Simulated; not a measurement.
# Molecular dynamics of glassy 58SiO2-11Na2O-13BaO-18CaO (mol %) (102 atoms), part 3 of 3

Wanted: a short trajectory of glassy 58SiO2-11Na2O-13BaO-18CaO (mol %) (102 atoms) with its pair distributions.

Kohn-Sham DFT, PBE, PAW (set soft_2), plane waves.

The cell: 22 Si, 8 Na, 5 Ba, 7 Ca and 60 O. The quench rate of 50 K/ps far exceeds what a furnace or splat quench reaches. The starting topology of bonds comes from the classical model. The Brillouin zone is sampled at Γ only, in a cell whose shortest periodic width is 11 Å. The levels lack spin–orbit coupling.

So far, density (g/cm³): step 4 (structure statistics late in the run) 3.06.

## (5) Single point at the last frame

The last frame is solved again with fuller output, to read the electronic structure of a thermally displaced geometry.

input.yaml

```yaml
crystal:
  lattice:
    - [11.39575, 0.0, 0.0]
    - [0.0, 11.39575, 0.0]
    - [0.0, 0.0, 11.39575]
  atoms:
    - { symbol: Si, position: [0.44917, 0.55169, 0.95364] }
    - { symbol: Si, position: [0.64997, 0.93191, 0.35361] }
    - { symbol: Si, position: [0.79684, 0.12419, 0.49393] }
    - { symbol: Si, position: [0.22799, 0.62991, 0.6508] }
    - { symbol: Si, position: [0.77911, 0.02603, 0.89172] }
    - { symbol: Si, position: [0.62666, 0.24287, 0.17184] }
    - { symbol: Si, position: [0.26362, 0.49105, 0.41555] }
    - { symbol: Si, position: [0.92861, 0.83202, 0.80211] }
    - { symbol: Si, position: [0.60139, 0.49639, 0.18259] }
    - { symbol: Si, position: [0.38216, 0.81347, 0.0621] }
    - { symbol: Si, position: [0.86563, 0.7614, 0.04588] }
    - { symbol: Si, position: [0.64245, 0.18685, 0.70986] }
    - { symbol: Si, position: [0.97256, 0.686, 0.559] }
    - { symbol: Si, position: [0.64946, 0.90573, 0.08398] }
    - { symbol: Si, position: [0.18367, 0.53856, 0.90786] }
    - { symbol: Si, position: [0.37809, 0.10308, 0.78178] }
    - { symbol: Si, position: [0.35119, 0.73089, 0.33942] }
    - { symbol: Si, position: [0.16482, 0.09645, 0.33467] }
    - { symbol: Si, position: [0.58608, 0.73784, 0.51247] }
    - { symbol: Si, position: [0.85135, 0.48792, 0.12668] }
    - { symbol: Si, position: [0.0126, 0.32025, 0.97342] }
    - { symbol: Si, position: [0.44446, 0.09524, 0.34026] }
    - { symbol: Na, position: [0.014, 0.91579, 0.43518] }
    - { symbol: Na, position: [0.49062, 0.80348, 0.78318] }
    - { symbol: Na, position: [0.03335, 0.42867, 0.70537] }
    - { symbol: Na, position: [0.27109, 0.33299, 0.79708] }
    - { symbol: Na, position: [0.85045, 0.01159, 0.19525] }
    - { symbol: Na, position: [0.79094, 0.88039, 0.60316] }
    - { symbol: Na, position: [0.48356, 0.06613, 0.96728] }
    - { symbol: Na, position: [0.69321, 0.63637, 0.69263] }
    - { symbol: Ba, position: [0.0285, 0.11336, 0.70006] }
    - { symbol: Ba, position: [0.33146, 0.9138, 0.5587] }
    - { symbol: Ba, position: [0.30932, 0.30758, 0.13209] }
    - { symbol: Ba, position: [0.57241, 0.38272, 0.48915] }
    - { symbol: Ba, position: [0.12204, 0.68951, 0.23263] }
    - { symbol: Ca, position: [0.09008, 0.01583, 0.05672] }
    - { symbol: Ca, position: [0.25458, 0.2398, 0.50848] }
    - { symbol: Ca, position: [0.65948, 0.35915, 0.90599] }
    - { symbol: Ca, position: [0.9806, 0.40251, 0.46534] }
    - { symbol: Ca, position: [0.94738, 0.24863, 0.25358] }
    - { symbol: Ca, position: [0.80064, 0.61944, 0.37648] }
    - { symbol: Ca, position: [0.23327, 0.80725, 0.86009] }
    - { symbol: O, position: [0.59291, 0.81607, 0.63708] }
    - { symbol: O, position: [0.86765, 0.44957, 0.26179] }
    - { symbol: O, position: [0.93517, 0.74265, 0.44408] }
    - { symbol: O, position: [0.7089, 0.46992, 0.07314] }
    - { symbol: O, position: [0.9099, 0.05278, 0.55084] }
    - { symbol: O, position: [0.17506, 0.03609, 0.46421] }
    - { symbol: O, position: [0.05622, 0.89828, 0.79568] }
    - { symbol: O, position: [0.233, 0.78678, 0.39705] }
    - { symbol: O, position: [0.33033, 0.58877, 0.33002] }
    - { symbol: O, position: [0.90128, 0.73772, 0.68375] }
    - { symbol: O, position: [0.65984, 0.32363, 0.71551] }
    - { symbol: O, position: [0.10977, 0.71375, 0.59332] }
    - { symbol: O, position: [0.75697, 0.20993, 0.19164] }
    - { symbol: O, position: [0.13992, 0.48967, 0.34226] }
    - { symbol: O, position: [0.12056, 0.41675, 0.92696] }
    - { symbol: O, position: [0.67482, 0.80665, 0.41501] }
    - { symbol: O, position: [0.97398, 0.26279, 0.85373] }
    - { symbol: O, position: [0.62826, 0.59949, 0.2759] }
    - { symbol: O, position: [0.42753, 0.6997, 0.97186] }
    - { symbol: O, position: [0.36224, 0.76997, 0.20011] }
    - { symbol: O, position: [0.90508, 0.73254, 0.90692] }
    - { symbol: O, position: [0.3428, 0.17176, 0.89966] }
    - { symbol: O, position: [0.90346, 0.03769, 0.96328] }
    - { symbol: O, position: [0.59884, 0.37839, 0.2529] }
    - { symbol: O, position: [0.45783, 0.76399, 0.43479] }
    - { symbol: O, position: [0.95975, 0.82805, 0.12335] }
    - { symbol: O, position: [0.68174, 0.11873, 0.58828] }
    - { symbol: O, position: [0.88953, 0.62467, 0.09435] }
    - { symbol: O, position: [0.66708, 0.01084, 0.99398] }
    - { symbol: O, position: [0.90883, 0.55486, 0.55812] }
    - { symbol: O, position: [0.08168, 0.03137, 0.24483] }
    - { symbol: O, position: [0.48421, 0.51429, 0.09751] }
    - { symbol: O, position: [0.81145, 0.91681, 0.8049] }
    - { symbol: O, position: [0.50698, 0.87643, 0.07614] }
    - { symbol: O, position: [0.31779, 0.48046, 0.94248] }
    - { symbol: O, position: [0.6266, 0.60266, 0.52093] }
    [... 18 atom lines left out ...]
    - { symbol: O, position: [0.0836, 0.23353, 0.06548] }
    - { symbol: O, position: [0.14791, 0.65108, 0.98775] }
    - { symbol: O, position: [0.11311, 0.33492, 0.57338] }
    - { symbol: O, position: [0.27857, 0.89441, 0.0218] }
    - { symbol: O, position: [0.69318, 0.9327, 0.21504] }
    - { symbol: O, position: [0.73227, 0.80063, 0.03078] }
kpoints:
  mp_grid: { grid: [1, 1, 1] }
hamiltonian:
  xc: pbe
scf:
  occupations: { method: fixed }
output:
  forces: true
  stress: true
  populations: intrinsic
  dos:
    method: { smearing: { sigma: 0.1 } }
    de: 0.1
    projected: { site_lists: { Ba: [Ba], Ca: [Ca], Na: [Na], O: [O], Si: [Si] } }
  eigenvalues: true
  write_density: true
  write_potential: true
  volumetric_format: npy
```

Command:

```console
$ dft run input.yaml --threads 4 --pin off --max-ram 8192MiB --backend cpu --events-out ev --progress --plain --runs-dir out
```

Numbers of over 12 decimals in the logs are rounded to 6 here.

The program printed:

```text
[...]
Crystal: 102 atoms, lattice volume = 1479.888 Å³
Basis set: ecut = 420 eV, 28887 PW (Γ), exchange–correlation on 160×160×160 points (8 copies of the dense FFT grid, shifted against one another)
Bands: 422, of which v1, the nominal top of the filled ones, is band 320 counted from 1 (319 counted from 0)
Symmetry: 1 space group operations
[...]
k-points: 1
[...]
SCF iter   1: F=—  HF=-102507.181516 eV  |F-HF|=—  |Δ(HF+E_count)|=         —  Δρ=2.17e-3  dr2=8.14e-2  ethr=1.77e-3  ⟨swp⟩=5.0  Hψ=1636  notcnv=0  defer=98
[...]
SCF iter  10: F=-102507.187705 eV  HF=-102507.187705 eV  |F-HF|=7.17e-9  |Δ(HF+E_count)|=   1.53e-8  Δρ=9.71e-7  dr2=1.33e-8  ethr=1.56e-11  ⟨swp⟩=8.0  Hψ=2282  notcnv=0
SCF 1 converged in 10 iterations: F = -102507.187705 eV  dr2 = 1.33e-8
[...]
SCF converged after 10 iterations
Free energy (F): -102507.187705 eV
[...]
Internal energy: -102507.187705 eV  (E = F + TS)
E sigma→0 (E₀):  -102507.187705 eV
Fermi energy:    5.274711 eV
[...]
--- Forces (eV/Å), atoms counted from 1 ---
  atom   1  Si    -1.14360229     0.05783323     2.76110186
  atom   2  Si     0.68577903     2.06888065    -0.37524386
  atom   3  Si    -0.31672123    -0.60058211     0.63431548
  atom   4  Si     0.22002655     1.10603840    -2.07290841
  atom   5  Si     1.63594446     1.44525588     2.58612620
  atom   6  Si    -3.17748982     1.08915989    -0.10582312
  atom   7  Si     1.22538735    -1.05824694    -1.70433383
  atom   8  Si     1.12507078    -2.28260558     0.25242479
  atom   9  Si     0.78403197     2.98805639    -1.64106528
  atom  10  Si     1.39858215    -2.23528253     2.38261967
  atom  11  Si     3.11408734    -2.50195784    -1.00857825
  atom  12  Si     0.29646119    -1.03873392     0.19113324
  atom  13  Si    -0.30754275    -2.29562359     4.85416359
  atom  14  Si    -1.79287016    -2.16569261    -0.55784487
[...]
atom 101  O     -1.48479094    -1.18519895     0.06365843
  atom 102  O     -1.74182266     0.20950601     0.71510802
  max |Σ_I F_I| component: 8.44e-5 eV/Å
--- Stress (GPa, compression-positive) ---
       -0.451888       1.439359       0.207830
        1.439357       3.222092      -0.000710
        0.207829      -0.000709       2.475625
  P = ⅓ Tr σ = 1.7486 GPa (17.486 kbar)
--- Band table (eV) ---
[...]
--- intrinsic populations: 102 sites ---
  site symbol       q [e]
     0     Si      2.4034
     1     Si      2.2774
     2     Si      2.4530
[...]
101      O      6.8814
  spilling = -0.000000 (of n_electrons = 640.000000)
```

Elapsed: 30 s, on 4 threads of Arm Neoverse V2, shared host; peak memory 2.1 GiB; 1.9 min of CPU time.

The run gave:

- free energy: -102507.1877 eV
- free energy per atom: -1004.9724 eV/atom
- SCF cycles: 10
- pressure: 1.749 GPa
- r.m.s. force component: 1.18 eV/Å
- longest force: 5.378 eV/Å
- Fermi energy: 5.275 eV
- gap (highest filled to lowest empty level): 2.77 eV

Neighbours are counted within 2.16 Å (O-Si), 3.02 Å (O-Na), 3.22 Å (O-Ca), 3.58 Å (O-Ba), the cutoffs taken from the dynamics.

Length of the force by element and coordination:

```
element  coordination  atoms  mean length of the force (eV/Å)  spread  least   most
     Ba           all      5                             1.30   0.787  0.423   2.57
     Ba             8      3                             1.67   0.790  0.644   2.57
     Ba            10      2                            0.754   0.331  0.423   1.09
     Ca           all      7                             1.22   0.428  0.276   1.58
     Ca             5      2                            0.635   0.359  0.276  0.995
     Ca             6      2                             1.54  0.0376   1.50   1.58
     Ca             7      3                             1.39   0.121   1.22   1.48
     Na           all      8                             1.10   0.324  0.623   1.52
     Na             4      2                             1.13   0.292  0.840   1.43
     Na             5      3                            0.983   0.387  0.623   1.52
     Na             6      2                             1.27   0.236   1.04   1.51
     Na             7      1                             1.04       0   1.04   1.04
      O           all     60                             1.68   0.793  0.378   4.22
      O             2      3                             2.28   0.835   1.50   3.44
      O             3     26                             1.78   0.763  0.378   4.22
      O             4     22                             1.29   0.487  0.388   2.54
      O             5      9                             2.17   0.973   1.15   4.06
     Si           all     22                             2.70    1.06  0.929   5.38
```

Intrinsic-atomic-orbital charges by element and coordination:

```csv
element,coordination,atoms,mean charge (e),spread,least,most
Ba,all,5,1.85,0.0125,1.84,1.86
Ba,8,3,1.85,0.0116,1.84,1.86
Ba,10,2,1.85,0.0132,1.84,1.86
Ca,all,7,1.75,0.0204,1.72,1.79
Ca,5,2,1.77,0.0269,1.74,1.79
Ca,6,2,1.74,0.0188,1.72,1.76
Ca,7,3,1.75,0.0064,1.74,1.75
Na,all,8,0.782,0.0175,0.761,0.810
Na,4,2,0.792,0.0184,0.773,0.810
Na,5,3,0.773,0.0138,0.761,0.792
Na,6,2,0.781,0.0181,0.763,0.800
Na,7,1,0.792,0,0.792,0.792
O,all,60,-1.05,0.139,-1.62,-0.874
O,2,3,-0.882,0.0077,-0.892,-0.874
O,3,26,-0.989,0.0966,-1.18,-0.878
O,4,22,-1.11,0.155,-1.62,-0.901
O,5,9,-1.12,0.102,-1.22,-0.925
Si,all,22,1.59,0.0589,1.49,1.72
```

States in the cell by windows of 1 eV, zero at the Fermi level; the larger projections on atomic orbitals stand beside the total:

```
from (eV)  to (eV)  total   O p  Si p  Ba p
      -14      -13    0.3   0.0   0.0   0.0
      -13      -12    0.4   0.0   0.0   0.4
      -12      -11   16.8   0.7   0.1  15.8
      -11      -10   17.7   4.1   0.4  11.6
      -10       -9    8.7   5.7   0.7   0.1
       -9       -8   10.8   7.4   1.1   0.1
       -8       -7   18.0  13.1   2.8   0.1
       -7       -6   17.3  12.9   2.8   0.0
       -6       -5   31.2  24.6   3.3   0.1
       -5       -4   51.9  42.8   4.2   0.2
       -4       -3   65.2  57.9   2.8   0.3
       -3       -2   71.3  65.9   1.7   0.3
       -2       -1   57.0  53.4   1.0   0.3
       -1        0   22.0  20.7   0.3   0.1
        0        1    1.5   1.4   0.0   0.0
        1        2    0.0   0.0   0.0   0.0
        2        3    2.0   0.1   0.0   0.0
        3        4    0.1   0.0   0.0   0.0
        4        5   26.2   2.1   2.4   0.0
```

With fixed occupations the program's Fermi level is the highest filled level; weight inside the gap is the broadening of levels at its edges.

Between -26 and -14 eV lie 217 more states.

The stored curve holds about 607 of the 640 electrons; the rest, give or take the few that broadening carries across the Fermi level, lie in deeper levels below its range.

The levels nearest the highest filled one (over half full), pooled over k-points and spins:

| level less the highest filled one (eV) | occupation |
| --- | --- |
| -0.752 | 2 |
| -0.450 | 2 |
| -0.409 | 2 |
| -0.282 | 2 |
| -0.211 | 2 |
| 0 | 2 |
| 2.77 | 0 |
| 4.06 | 0 |
| 4.13 | 0 |
| 4.25 | 0 |
| 4.30 | 0 |
| 4.37 | 0 |

Valence density in the ac plane at fractional y = 0.026, with atoms of Si and Na and Ca and O within 0.2 Å of it. It is the smooth field of the valence electrons, not physical close to the nuclei.

Ten steps, logarithmic in the rise over the least value, from '_' (0 e/Å³) to '@' (13 e/Å³), each cell a mean:
```
....::--::________________..++%%##--::==**####++--::--++%%%%**--
..________________________..==**++::..::--====--::::--++####++--
____________________....::::......______....::::....::--==--::..
__________________..::--====--..__________....::::::::::....____
......____________..::==++++==::..__________..::::::::....______
::::::..__________..::--====--..______________........______..::
------::________......::::::....____________________________..--
--==--::________............______________________________....::
::::::..________........__________________......______..::::::::
....____________....::....______________....::........--++**++--
..____....::::......::::..______________............::==####**==
..__..::==****==::........__________________........::==++**++--
____..--**%%%%**--................________....------::::::--::..
____..--++####++::..______..::::--::......::==**##**--....______
____..::--====--..........::--==++==--::..--++##%%##==::________
__..::::::::::::::::::::::::--++++++--::..::==**##**--..________
::==++++==--::::::--==--::::::------::......::::::::..__________
--**%%%%**--::..::------::..........____............--==::..__..
--**####++--..__....::..________________....::....--%%@@##--....
..--====--..____________________________..........==%%@@%%==____
..::--==--..______________________________....____..==++==..____
::++####**--..________________________....::....________________
--**%%%%##==..______________________..::==++==::..____..::::::..
::++**##++--________________--++==::..==**%%##==::..::==++**==::
```
Columns run along a (11.4 Å), rows up along c (11.4 Å). Atoms in or near the plane, at fractional coordinates: Si at (0.78, 0.89), Na at (0.85, 0.20), Ca at (0.09, 0.06), O at (0.18, 0.46), O at (0.90, 0.96), O at (0.67, 0.99), O at (0.08, 0.24), O at (0.76, 0.39).

Electrostatic potential energy in the ac plane at fractional y = 0.026, with atoms of Si and Na and Ca and O within 0.2 Å of it. With pseudopotentials it is smooth inside the atoms' cores, unlike the true potential.

Ten even steps from '0' (-38 eV) to '9' (11 eV), each cell a mean:
```
98767899999998512788301666740038
99988999999998755899876300252259
99999999999999988999987100058899
99999999999878999999998411378999
99999999998745899999999877789999
77889999998767899999999999999988
55688999999888999999999999999987
55688999999999999999999999999987
77889999999999999999999999999998
99999999988889999999999999996579
99999999988889999999999998972038
99997458988889999999999988885469
99993005999999999999999888899999
99995227999998899999998424899999
99988778999987665788886001799999
99986568999875455688777425899999
98656668988886668898888999999999
94004889999998889999999998767899
94115999999999999999999987202789
98778999999999999999999986101689
87667899999999999999999998656889
73002689999999999999999999999998
61000589999999988999767999999998
74102689999998766898201799985579
```
Columns run along a (11.4 Å; values clipped at the 3rd and 97th percentile), rows up along c (11.4 Å). Atoms in or near the plane, at fractional coordinates: Si at (0.78, 0.89), Na at (0.85, 0.20), Ca at (0.09, 0.06), O at (0.18, 0.46), O at (0.90, 0.96), O at (0.67, 0.99), O at (0.08, 0.24), O at (0.76, 0.39).

Mean intrinsic-atomic-orbital charges: Ba +1.85, Ca +1.75, Na +0.78, O -1.05, Si +1.59 e.

Local excerpt of 11 atoms (numbers count through the whole input) about O102, which has 2 bonded neighbours where the commonest count for O is 3; x, y, z are measured from there.

| atom | x | y | z | distance (Å) | bonds | intrinsic-atomic-orbital charge (e) | Fx | Fy | Fz (eV/Å) |
| --- | --- | --- | --- | --- | --- | --- | --- | --- | --- |
| O102 | 0.00 | 0.00 | 0.00 | 0.00 | 2 | -0.88 | -1.74 | 0.21 | 0.72 |
| Si11 | 1.52 | -0.45 | 0.17 | 1.59 | 4 | 1.64 | 3.11 | -2.50 | -1.01 |
| Si14 | -0.94 | 1.20 | 0.61 | 1.64 | 4 | 1.72 | -1.79 | -2.17 | -0.56 |
| O71 | -0.74 | 2.40 | -0.42 | 2.54 | 3 | -0.90 | 1.17 | 0.52 | -1.42 |
| O63 | 1.97 | -0.78 | -1.41 | 2.54 | 2 | -0.89 | 0.25 | 1.43 | -0.39 |
| O101 | -0.45 | 1.51 | 2.10 | 2.62 | 3 | -0.91 | -1.48 | -1.19 | 0.06 |
| O76 | -2.57 | 0.86 | 0.52 | 2.76 | 3 | -0.91 | 2.61 | 1.62 | -0.06 |
| O70 | 1.79 | -2.01 | 0.72 | 2.79 | 3 | -0.91 | -0.95 | -1.19 | 1.35 |
| O68 | 2.59 | 0.31 | 1.05 | 2.82 | 4 | -1.12 | -0.06 | 1.74 | 0.49 |
| O75 | 0.90 | 1.32 | -2.57 | 3.03 | 4 | -0.92 | -0.91 | -0.31 | -1.52 |
| Si5 | 0.53 | 2.57 | -1.58 | 3.06 | 4 | 1.64 | 1.64 | 1.45 | 2.59 |

The column of bonds counts only the pairs O-Si within 2.16 Å, O-Na within 3.02 Å, O-Ca within 3.22 Å, O-Ba within 3.58 Å; other neighbours, such as metal atoms beside each other in a compound, aren't counted, and periodic images can show an atom twice.

## (6) Results

```yaml
mean_temperature_second_half: 845.3 K
temperature_swing_second_half: 39.88 K
free_energy_per_atom: -1004.9724 eV/atom
pressure: 1.749 GPa
r_m_s_force_component: 1.18 eV/Å
spacing_of_highest_filled_and_lowest_empty_level: 2.77 eV
wall_time_of_the_3_dft_runs: 39 min
```

In words: Over the second half of 200 fs the temperature averages 845 K with swings of 40 K r.m.s. The count of bonds goes from 216 in the first frame to 217 in the last, by one set of cutoffs: 11 pairs passed out of them and 12 came within. The run spans 0.20 ps, too short for its means to be equilibrium values. Counting bonds as in the table, 60 % of Ba atoms have 8, 43 % of Ca atoms have 7, 38 % of Na atoms have 5 and 43 % of O atoms have 3 bonded neighbours. 48 % of the oxygens bridge two formers (Si) and 50 % are non-bridging; 2 % join none. Between filled and empty levels lie 2.77 eV (at Γ alone); a semilocal functional tends to put such gaps too low. In a disordered cell it changes from sample to sample, and tail or defect levels can set it.

**Limits.** The starting topology of bonds comes from the classical model; in DFT 11 of its 216 bonded pairs passed out of the cutoffs and 12 came within them. The stress is far from hydrostatic: its diagonal is -0.5, 3.2, 2.5 GPa, compression counted positive. The pressure of 1.7 GPa is that of one thermal frame at a volume set beforehand, without the kinetic term.

[Logs are printed without paths, hosts, clocks, repeated set-up lines and the standing remarks that a program may print on its own settings, such as how far it seeks lower states.]

[Hosts, paths, dates, database ids (printed as entryN), source tags and the programs' standing remarks are cut or masked in the printed files.]
